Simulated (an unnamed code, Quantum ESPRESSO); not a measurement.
# The work function of Ti(0001), 4 layers, one monolayer of C on hcp sites, level by level, part 2 of 6

Aim: the work function of each face of Ti(0001), 4 layers, one monolayer of C on hcp sites, and how it moves with functional, pseudopotentials and boundary condition.

Quantum ESPRESSO 7.5; plane-wave DFT, PBE, GBRV ultrasoft pseudopotentials; geometry and cross-check by the unnamed code with PAW datasets.

So far. Step 2 (Relaxation with the unnamed code): The relaxation lowers the energy by 356 meV an atom. Held were the atoms numbered 1 and 2; the forces quoted are those on the free ones.

## (3) SCF with pw.x

A dipole correction (tefield, dipfield, eamp = 0) lets each face keep its own vacuum level; its ramp sits in the vacuum at emaxpos, and symmetry is switched off.

Level of this step: plane-wave DFT, PBE, GBRV ultrasoft pseudopotentials (Quantum ESPRESSO 7.5).

File scf.in:

```
&control
  prefix = 'scf'
  outdir = './out'
  pseudo_dir = './pseudo'
  calculation = 'scf'
  tprnfor = .true.
  tefield = .true.
  dipfield = .true.
/
&system
  ibrav = 0
  nat = 5
  ntyp = 2
  ecutwfc = 40
  ecutrho = 200
  occupations = 'smearing'
  smearing = 'mv'
  degauss = 0.02
  edir = 3
  emaxpos = 0.97
  eopreg = 0.04
  eamp = 0.0
/
&electrons
  conv_thr = 1e-07
  mixing_beta = 0.4
  electron_maxstep = 120
  mixing_mode = 'local-TF'
/
ATOMIC_SPECIES
  Ti  47.8670  ti_pbe_v1.4.uspp.F.UPF
  C   12.0110  c_pbe_v1.2.uspp.F.UPF
CELL_PARAMETERS angstrom
  2.95000000002073 0.00000000000000 0.00000000000000
  1.47500000001037 2.55477494118205 0.00000000000000
  0.00000000000000 0.00000000000000 26.02690000000000
ATOMIC_POSITIONS crystal
  Ti  0.666666666667 0.666666666667 0.318900829500
  Ti  -0.000000000000 -0.000000000000 0.408896180500
  Ti  0.666666666667 0.666666666667 0.496079403826
  Ti  -0.000000000000 -0.000000000000 0.596791279349
  C   0.666666666667 0.666666666667 0.628096097811
K_POINTS automatic
  12 12 1 0 0 0
```

Launch:

```sh
$ OMP_NUM_THREADS=1 mpirun -n 4 pw.x -nk 4 -in scf.in > scf.out
```

The program printed:

```text
Program PWSCF v.7.5 starts
[citation notice left out]

     Parallel version (MPI & OpenMP), running on       4 processor cores
     Number of MPI processes:                 4
     Threads/MPI process:                     1

     MPI processes distributed on     1 nodes
[...]
Current dimensions of program PWSCF are:
     Max number of different atomic species (ntypx) = 10
     Max number of k-points (npk) =  40000
     Max angular momentum in pseudopotentials (lmaxx) =  4
     Presently no symmetry can be used with electric field

     K-points division:     npool     =       4
     Subspace diagonalization in iterative solution of the eigenvalue problem:
     a serial algorithm will be used

     G-vector sticks info
     --------------------
     sticks:   dense  smooth     PW     G-vecs:    dense   smooth      PW
     Sum         433     349    121                63437    45343    8995

     Using Slab Decomposition

     bravais-lattice index     =            0
     lattice parameter (alat)  =       5.5747  a.u.
     unit-cell volume          =    1323.7126 (a.u.)^3
     number of atoms/cell      =            5
     number of atomic types    =            2
     number of electrons       =        52.00
     number of Kohn-Sham states=           31
     kinetic-energy cutoff     =      40.0000  Ry
     charge density cutoff     =     200.0000  Ry
     scf convergence threshold =      1.0E-07
     mixing beta               =       0.4000
     number of iterations used =            8  local-TF  mixing
     Exchange-correlation= SLA  PW   PBE  PBE
                           (   1   4   3   4   0   0   0)

     celldm(1)=   5.574692  celldm(2)=   0.000000  celldm(3)=   0.000000
     celldm(4)=   0.000000  celldm(5)=   0.000000  celldm(6)=   0.000000

     crystal axes: (cart. coord. in units of alat)
               a(1) = (   1.000000   0.000000   0.000000 )
               a(2) = (   0.500000   0.866025   0.000000 )
               a(3) = (   0.000000   0.000000   8.822678 )

     reciprocal axes: (cart. coord. in units 2 pi/alat)
               b(1) = (  1.000000 -0.577350  0.000000 )
               b(2) = (  0.000000  1.154701  0.000000 )
               b(3) = (  0.000000  0.000000  0.113344 )

     PseudoPot. # 1 for Ti read from file:
     ./pseudo/ti_pbe_v1.4.uspp.F.UPF
     Pseudo is Ultrasoft + core correction, Zval = 12.0
     Generated by new atomic code, or converted to UPF format
     Using radial grid of  851 points,  6 beta functions with:
                l(1) =   0
                l(2) =   0
                l(3) =   1
                l(4) =   1
                l(5) =   2
                l(6) =   2
     Q(r) pseudized with  6 coefficients,  rinner =    1.000   1.000   1.000
                                                       1.000   1.000

     PseudoPot. # 2 for C  read from file:
     ./pseudo/c_pbe_v1.2.uspp.F.UPF
     Pseudo is Ultrasoft + core correction, Zval =  4.0
     Generated by new atomic code, or converted to UPF format
     Using radial grid of  721 points,  4 beta functions with:
                l(1) =   0
                l(2) =   0
                l(3) =   1
                l(4) =   1
     Q(r) pseudized with  8 coefficients,  rinner =    1.100   1.100   1.100

     atomic species   valence    mass     pseudopotential
     Ti               12.00    47.86700     Ti( 1.00)
     C                 4.00    12.01100     C ( 1.00)

     No symmetry found

   Cartesian axes

     site n.     atom                  positions (alat units)
         1        Ti     tau(   1) = (   1.0000000   0.5773503   2.8135593  )
         2        Ti     tau(   2) = (   0.0000000   0.0000000   3.6075593  )
         3        Ti     tau(   3) = (   1.0000000   0.5773503   4.3767488  )
         4        Ti     tau(   4) = (   0.0000000   0.0000000   5.2652973  )
         5        C      tau(   5) = (   1.0000000   0.5773503   5.5414896  )

     number of k points=    74  Marzari-Vanderbilt smearing, width (Ry)=  0.0200
                       cart. coord. in units 2pi/alat
        k(    1) = (   0.0000000   0.0000000   0.0000000), wk =   0.0138889
        k(    2) = (   0.0000000   0.0962250   0.0000000), wk =   0.0277778
        k(    3) = (   0.0000000   0.1924501   0.0000000), wk =   0.0277778
        k(    4) = (   0.0000000   0.2886751   0.0000000), wk =   0.0277778
        k(    5) = (   0.0000000   0.3849002   0.0000000), wk =   0.0277778
        k(    6) = (   0.0000000   0.4811252   0.0000000), wk =   0.0277778
        k(    7) = (   0.0000000  -0.5773503   0.0000000), wk =   0.0138889
        k(    8) = (   0.0833333  -0.0481125   0.0000000), wk =   0.0277778
        k(    9) = (   0.0833333   0.0481125   0.0000000), wk =   0.0277778
        k(   10) = (   0.0833333   0.1443376   0.0000000), wk =   0.0277778
[...]
k(   74) = (  -0.5000000  -0.2886751   0.0000000), wk =   0.0138889

     Dense  grid:    63437 G-vectors     FFT dimensions: (  25,  25, 225)

     Smooth grid:    45343 G-vectors     FFT dimensions: (  24,  24, 200)

     Check: negative core charge=   -0.000003

     Initial potential from superposition of free atoms

     starting charge      47.9998, renormalised to      52.0000

     negative rho (up, down):  9.953E-03 0.000E+00

     Adding external electric field

     Computed dipole along edir(3) :
        Dipole               -2.8349 Ry au,         -7.2056 Debye
        Dipole field         -0.0269 Ry au,

        Potential amp.        2.5414 Ry
        Total length         47.2164 bohr

     Starting wfcs are   44 randomized atomic wfcs

     Self-consistent Calculation

     iteration #  1     ecut=    40.00 Ry     beta= 0.40
     Davidson diagonalization with overlap
     ethr =  1.00E-02,  avg # of iterations = 10.7

     negative rho (up, down):  1.319E-01 0.000E+00

     Adding external electric field

     Computed dipole along edir(3) :
        Dipole                1.3330 Ry au,          3.3881 Debye
        Dipole field          0.0127 Ry au,

        Potential amp.       -1.1950 Ry
        Total length         47.2164 bohr

     total energy              =    -481.83150906 Ry
     estimated scf accuracy    <     685.42171434 Ry

     iteration #  2     ecut=    40.00 Ry     beta= 0.40
[...]
Dipole               -0.4496 Ry au,         -1.1427 Debye
[...]
total energy              =    -488.30448081 Ry
     estimated scf accuracy    <       3.13114095 Ry

     iteration # 14     ecut=    40.00 Ry     beta= 0.40
[...]
negative rho (up, down):  6.248E-03 0.000E+00

[...]
Dipole               -0.5701 Ry au,         -1.4491 Debye
[...]
total energy              =    -488.25499919 Ry
     estimated scf accuracy    <       0.64993100 Ry

[...]
iteration # 34     ecut=    40.00 Ry     beta= 0.40
[...]
negative rho (up, down):  7.050E-03 0.000E+00

[...]
Dipole               -0.1685 Ry au,         -0.4283 Debye
[...]
total energy              =    -488.25289776 Ry
     estimated scf accuracy    <       0.00008761 Ry

     iteration # 35     ecut=    40.00 Ry     beta= 0.40
[...]
negative rho (up, down):  7.143E-03 0.000E+00

[...]
Dipole               -0.1670 Ry au,         -0.4245 Debye
[...]
total energy              =    -488.25289975 Ry
     estimated scf accuracy    <       0.00000628 Ry

     iteration # 36     ecut=    40.00 Ry     beta= 0.40
[...]
negative rho (up, down):  7.108E-03 0.000E+00

[...]
Dipole               -0.1690 Ry au,         -0.4296 Debye
[...]
total energy              =    -488.25290135 Ry
     estimated scf accuracy    <       0.00002444 Ry

     iteration # 37     ecut=    40.00 Ry     beta= 0.40
[...]
negative rho (up, down):  7.105E-03 0.000E+00

[...]
Dipole               -0.1691 Ry au,         -0.4299 Debye
[...]
total energy              =    -488.25290131 Ry
     estimated scf accuracy    <       0.00000269 Ry

     iteration # 38     ecut=    40.00 Ry     beta= 0.40
[...]
negative rho (up, down):  7.137E-03 0.000E+00

[...]
Dipole               -0.1685 Ry au,         -0.4283 Debye
[...]
total energy              =    -488.25290167 Ry
     estimated scf accuracy    <       0.00000038 Ry

     iteration # 39     ecut=    40.00 Ry     beta= 0.40
[...]
negative rho (up, down):  7.128E-03 0.000E+00

[...]
Dipole               -0.1686 Ry au,         -0.4286 Debye
[...]
total energy              =    -488.25290169 Ry
     estimated scf accuracy    <       0.00000065 Ry

     iteration # 40     ecut=    40.00 Ry     beta= 0.40
[...]
negative rho (up, down):  7.123E-03 0.000E+00

[...]
Dipole               -0.1689 Ry au,         -0.4292 Debye
[...]
total energy              =    -488.25290169 Ry
     estimated scf accuracy    <       0.00000031 Ry

     iteration # 41     ecut=    40.00 Ry     beta= 0.40
[...]
negative rho (up, down):  7.129E-03 0.000E+00

[...]
Dipole               -0.1698 Ry au,         -0.4316 Debye
[...]
End of self-consistent calculation

          k = 0.0000 0.0000 0.0000 (  5715 PWs)   bands (ev):

   -55.3059 -55.1663 -55.0145 -53.7466 -31.7334 -31.5429 -31.2722 -31.2722
   -31.1443 -31.1443 -31.1322 -31.0257 -31.0257 -30.1386 -29.8322 -29.8322
    -8.1199  -3.9492  -2.6892  -1.4352  -1.0148   0.1713   0.1713   1.1797
     1.5675   2.1278   2.3789   2.3789   2.4075   2.4079   2.4435

          k = 0.0000 0.0962 0.0000 (  5701 PWs)   bands (ev):

   -55.3012 -55.1612 -55.0108 -53.7411 -31.7243 -31.5405 -31.3040 -31.2795
   -31.1886 -31.1522 -31.1178 -31.0531 -31.0315 -30.1335 -29.8734 -29.8416
    -7.9993  -3.7651  -2.5258  -1.2928  -0.9021   0.0010   0.2618   1.2034
     1.5935   1.8790   2.1837   2.3528   2.4672   2.4903   2.5178

          k = 0.0000 0.1925 0.0000 (  5696 PWs)   bands (ev):

   -55.2882 -55.1471 -55.0006 -53.7258 -31.6998 -31.5362 -31.3865 -31.2993
   -31.2755 -31.1735 -31.1280 -31.1120 -31.0473 -30.1210 -29.9833 -29.8671
    -7.6720  -3.2414  -2.0835  -0.9643  -0.6561  -0.1953   0.5010   1.1350
     1.3959   1.6521   1.8163   2.1625   2.4588   2.7164   2.7230

          k = 0.0000 0.2887 0.0000 (  5682 PWs)   bands (ev):

   -55.2705 -55.1277 -54.9868 -53.7048 -31.6695 -31.5484 -31.4820 -31.3856
   -31.3261 -31.2130 -31.2022 -31.1220 -31.0690 -30.1520 -30.0824 -29.9018
    -7.2343  -2.4722  -1.5628  -0.9126  -0.3369   0.1043   0.7953   0.9369
     1.0098   1.5088   1.5956   2.0721   2.3468   2.7683   2.8789

          k = 0.0000 0.3849 0.0000 (  5658 PWs)   bands (ev):

   -55.2527 -55.1081 -54.9731 -53.6838 -31.6553 -31.6215 -31.5234 -31.4835
   -31.3529 -31.2778 -31.2306 -31.1372 -31.0908 -30.2904 -30.0710 -29.9363
    -6.8178  -1.6910  -1.3603  -0.7282  -0.1274   0.2827   0.7161   0.8955
     1.0274   1.5412   1.6656   2.2274   2.3774   2.6336   2.8724

          k = 0.0000 0.4811 0.0000 (  5634 PWs)   bands (ev):

   -55.2396 -55.0936 -54.9631 -53.6683 -31.7072 -31.6529 -31.5731 -31.5097
   -31.3724 -31.3032 -31.2512 -31.1535 -31.1069 -30.3953 -30.0570 -29.9613
    -6.5361  -1.5105  -0.9240  -0.5910  -0.2175   0.3175   0.6107   0.8630
     1.1440   1.6730   1.9604   2.5174   2.5785   2.6306   2.8997

[...]
the Fermi energy is     1.6306 ev

!    total energy              =    -488.25290167 Ry
     estimated scf accuracy    <       0.00000003 Ry
     smearing contrib. (-TS)   =      -0.00207778 Ry
     internal energy E=F+TS    =    -488.25082389 Ry

     The total energy is F=E-TS. E is the sum of the following terms:
     one-electron contribution =   -4125.46305352 Ry
     hartree contribution      =    2060.25888186 Ry
     xc contribution           =     -75.70952815 Ry
     ewald contribution        =    1652.66260226 Ry
     electric field correction =       0.00027366 Ry

     convergence has been achieved in  41 iterations

     negative rho (up, down):  7.129E-03 0.000E+00

     Forces acting on atoms (cartesian axes, Ry/au):

     atom    1 type  1   force =    -0.00000012   -0.00000014    0.01652854
     atom    2 type  1   force =     0.00000009   -0.00000013   -0.01581795
     atom    3 type  1   force =    -0.00000004   -0.00000029   -0.00031330
     atom    4 type  1   force =     0.00000007    0.00000053    0.00180603
     atom    5 type  2   force =    -0.00000000    0.00000002   -0.00220332

     Total force =     0.023057     Total SCF correction =     0.000957

[...]
=------------------------------------------------------------------------------=
   JOB DONE.
=------------------------------------------------------------------------------=
[key lines of the parts left out:]
Dipole field         -0.0016 Ry au,
```

Hardware: 4 MPI ranks of Arm Neoverse V2, shared host.

Read from the output:

- free energy: -6643.0191 eV
- Fermi energy: 1.631 eV
- dipole along the normal: -0.08986 e·Å

The run needed 41 iterations to bring the estimated error under 1e-07 Ry; the largest force on any atom, held or free, is 0.42 eV/Å.

## (4) Potential by pp.x

plot_num = 11 writes the bare and Hartree potential. It leaves out exchange and correlation, which fade slowly, so it flattens close to the surface.

File pot.in:

```
&inputpp
  prefix = 'scf'
  outdir = './out'
  filplot = 'pot.dat'
  plot_num = 11
/
```

Launch:

```sh
$ OMP_NUM_THREADS=1 mpirun -n 4 pp.x -in pot.in > pot.out
```

The program printed:

```text
[banner, memory and clock lines left out]
Program POST-PROC v.7.5 starts

          URL

     ./out/scf.save/

     IMPORTANT: XC functional enforced from input :
     Exchange-correlation= PBE
                           (   1   4   3   4   0   0   0)
     Any further DFT definition will be discarded
     Please, verify this is what you really want

     Check: negative core charge=   -0.000003

     negative rho (up, down):  7.129E-03 0.000E+00

     Adding external electric field

     Computed dipole along edir(3) :
        Dipole               -0.1698 Ry au,         -0.4316 Debye
        Dipole field         -0.0016 Ry au,

        Potential amp.        0.1522 Ry
        Total length         47.2164 bohr

     Calling punch_plot, plot_num =  11

     Adding external electric field

     Computed dipole along edir(3) :
        Dipole               -0.1698 Ry au,         -0.4316 Debye
        Dipole field         -0.0016 Ry au,

        Potential amp.        0.1522 Ry
        Total length         47.2164 bohr

     Writing data to file  pot.dat
     Message from routine chdens:
     namelist plot not found or invalid, exiting
```

Hardware: 4 MPI ranks.

Numbers from this step:

```
work function of the upper face                                       : 6.538 eV
slope of the potential above                                          : 1.20e-6 eV/Å
upper vacuum line continued to the top atoms, over the Fermi level    : 6.538 eV
work function of the lower face                                       : 4.381 eV
slope of the potential below                                          : -8.00e-4 eV/Å
lower vacuum line continued to the bottom atoms, over the Fermi level : 4.376 eV
```

The potential energy, planar mean oscillates, so the rows of the table below give means over windows of 2.43 Å about each position, cut where the curve ends. Its maxima inside the range that stand out by 2 % of the span (Å: eV): 9.5: -0.188, 11.8: -0.713, 14.2: 0.912, 25.2: 6.54. Its minima: 8.3: -19.5, 10.6: -19.4, 13.0: -19.3, 15.6: -18.9.

Electrostatic potential energy of an electron, with the sawtooth; zero at the Fermi level. Potential energy, planar mean against z; means over each step:

z (Å), potential energy, planar mean (eV) and a bar from the least value:
```
     1.22        4.4 ##########################
     3.65        4.4 ##########################
     6.08        3.4 ########################
     8.51       -8.5 ###
    10.94       -8.5 ###
    13.37       -8.0 ####
    15.80      -10.3 
    18.23        6.0 #############################
    20.66        6.5 ##############################
    23.09        6.5 ##############################
    25.52        6.3 #############################
```

Electrostatic potential energy in the ca plane at fractional y = 0.667, with atoms of Ti and C within 0.2 Å of it. With pseudopotentials it is smooth inside the atoms' cores, unlike the true potential.

Ten even steps from '0' (-72 eV) to '9' (7 eV), each cell a mean:
```
54588988889875468999888789999999999999999999
10168999999840027899985248999999999999999999
00058999999730016899983017999999999999999999
20268999999851037899986358999999999999999999
66689988889876678999888889999999999999999999
88899887788988889998778899999999999999999999
98999877788999899998777899999999999999999999
88899887788988889998878899999999999999999999
```
Columns run along c (16.0 Å, from fractional 0.31 to 0.92 of the cell; values clipped at the 3rd and 97th percentile), rows up along a (3.0 Å). Atoms in or near the plane, at fractional coordinates: Ti at (0.32, 0.67), Ti at (0.50, 0.67), C at (0.63, 0.67).

The vacuum is flat to 0.8 meV/Å, so its level is well defined. Inside the slab the curve depends on the local part of the pseudopotentials; only the vacuum level has a meaning of its own.

## (5) Macroscopic average

A running mean over one period damps the atomic wiggles and leaves the mean of this pseudopotential's potential.

File avg.in:

```
1
pot.dat
1.0
444
3
4.4263055017
```

Launch:

```sh
$ OMP_NUM_THREADS=1 average.x < avg.in > avg.out
```

The program printed:

```text
[banner, memory and clock lines left out]
Program AVERAGE v.7.5 starts

          URL

     Reading header from file  pot.dat
     Reading data from file  pot.dat
     Output written to file avg.dat

[...]
```

Electrostatic potential energy of an electron, with the sawtooth; zero at the Fermi level; window 2.3423 Å. Table of potential energy by z:

| z (Å) | planar mean (eV) | running mean (eV) |
| --- | --- | --- |
| 0.0 | 4.92 | 5.21 |
| 0.5 | 4.38 | 4.75 |
| 1.0 | 4.38 | 4.45 |
| 1.5 | 4.38 | 4.38 |
| 2.0 | 4.38 | 4.38 |
| 2.5 | 4.38 | 4.38 |
| 3.0 | 4.38 | 4.38 |
| 3.5 | 4.38 | 4.38 |
| 4.0 | 4.38 | 4.37 |
| 4.5 | 4.37 | 4.35 |
| 5.0 | 4.34 | 4.28 |
| 5.5 | 4.26 | 4.10 |
| 6.0 | 4.03 | 3.58 |
| 6.5 | 3.36 | 2.16 |
| 7.0 | 1.53 | -1.55 |
| 7.5 | -3.38 | -6.38 |
| 8.0 | -15.6 | -8.69 |
| 8.5 | -17.6 | -9.00 |
| 9.0 | -4.70 | -8.63 |
| 9.5 | -0.202 | -8.34 |
| 10.0 | -5.98 | -8.58 |
| 10.5 | -18.4 | -8.81 |
| 11.0 | -13.7 | -8.92 |
| 11.5 | -2.28 | -9.03 |
| 12.0 | -1.66 | -9.05 |
| 12.5 | -12.3 | -8.98 |
| 13.0 | -19.0 | -8.80 |
| 13.5 | -7.50 | -7.97 |
| 14.0 | 0.245 | -6.07 |
| 14.5 | -0.0309 | -6.09 |
| 15.0 | -8.29 | -8.51 |
| 15.5 | -18.7 | -10.8 |
| 16.0 | -15.3 | -10.4 |
| 16.5 | -8.26 | -6.84 |
| 17.0 | 2.58 | -1.48 |
| 17.5 | 5.73 | 3.03 |
| 18.0 | 6.37 | 5.67 |
| 18.5 | 6.50 | 6.36 |
| 19.0 | 6.53 | 6.50 |
| 19.5 | 6.54 | 6.53 |
| 20.0 | 6.54 | 6.54 |
| 20.5 | 6.54 | 6.54 |
| 21.0 | 6.54 | 6.54 |
| 21.5 | 6.54 | 6.54 |
| 22.0 | 6.54 | 6.54 |
| 22.5 | 6.54 | 6.54 |
| 23.0 | 6.54 | 6.54 |
| 23.5 | 6.54 | 6.54 |
| 24.0 | 6.54 | 6.54 |
| 24.5 | 6.54 | 6.47 |
| 25.0 | 6.54 | 6.17 |
| 25.5 | 6.01 | 5.71 |

Where the running mean is not flat inside, average.x's window, rounded to the grid, doesn't match the spacings there.

(Continued in part 3 of 6.)

[Logs are printed without paths, hosts, clocks, repeated set-up lines and the standing remarks that a program may print on its own settings, such as how far it seeks lower states.]

[Hosts, paths, dates, database ids (printed as entryN), source tags and the programs' standing remarks are cut or masked in the printed files.]

[Maps of the electrostatic potential energy from the unnamed code leave out the sawtooth potential of an applied field or a dipole correction, so their vacuum need not be flat; planar profiles and work functions include it.]
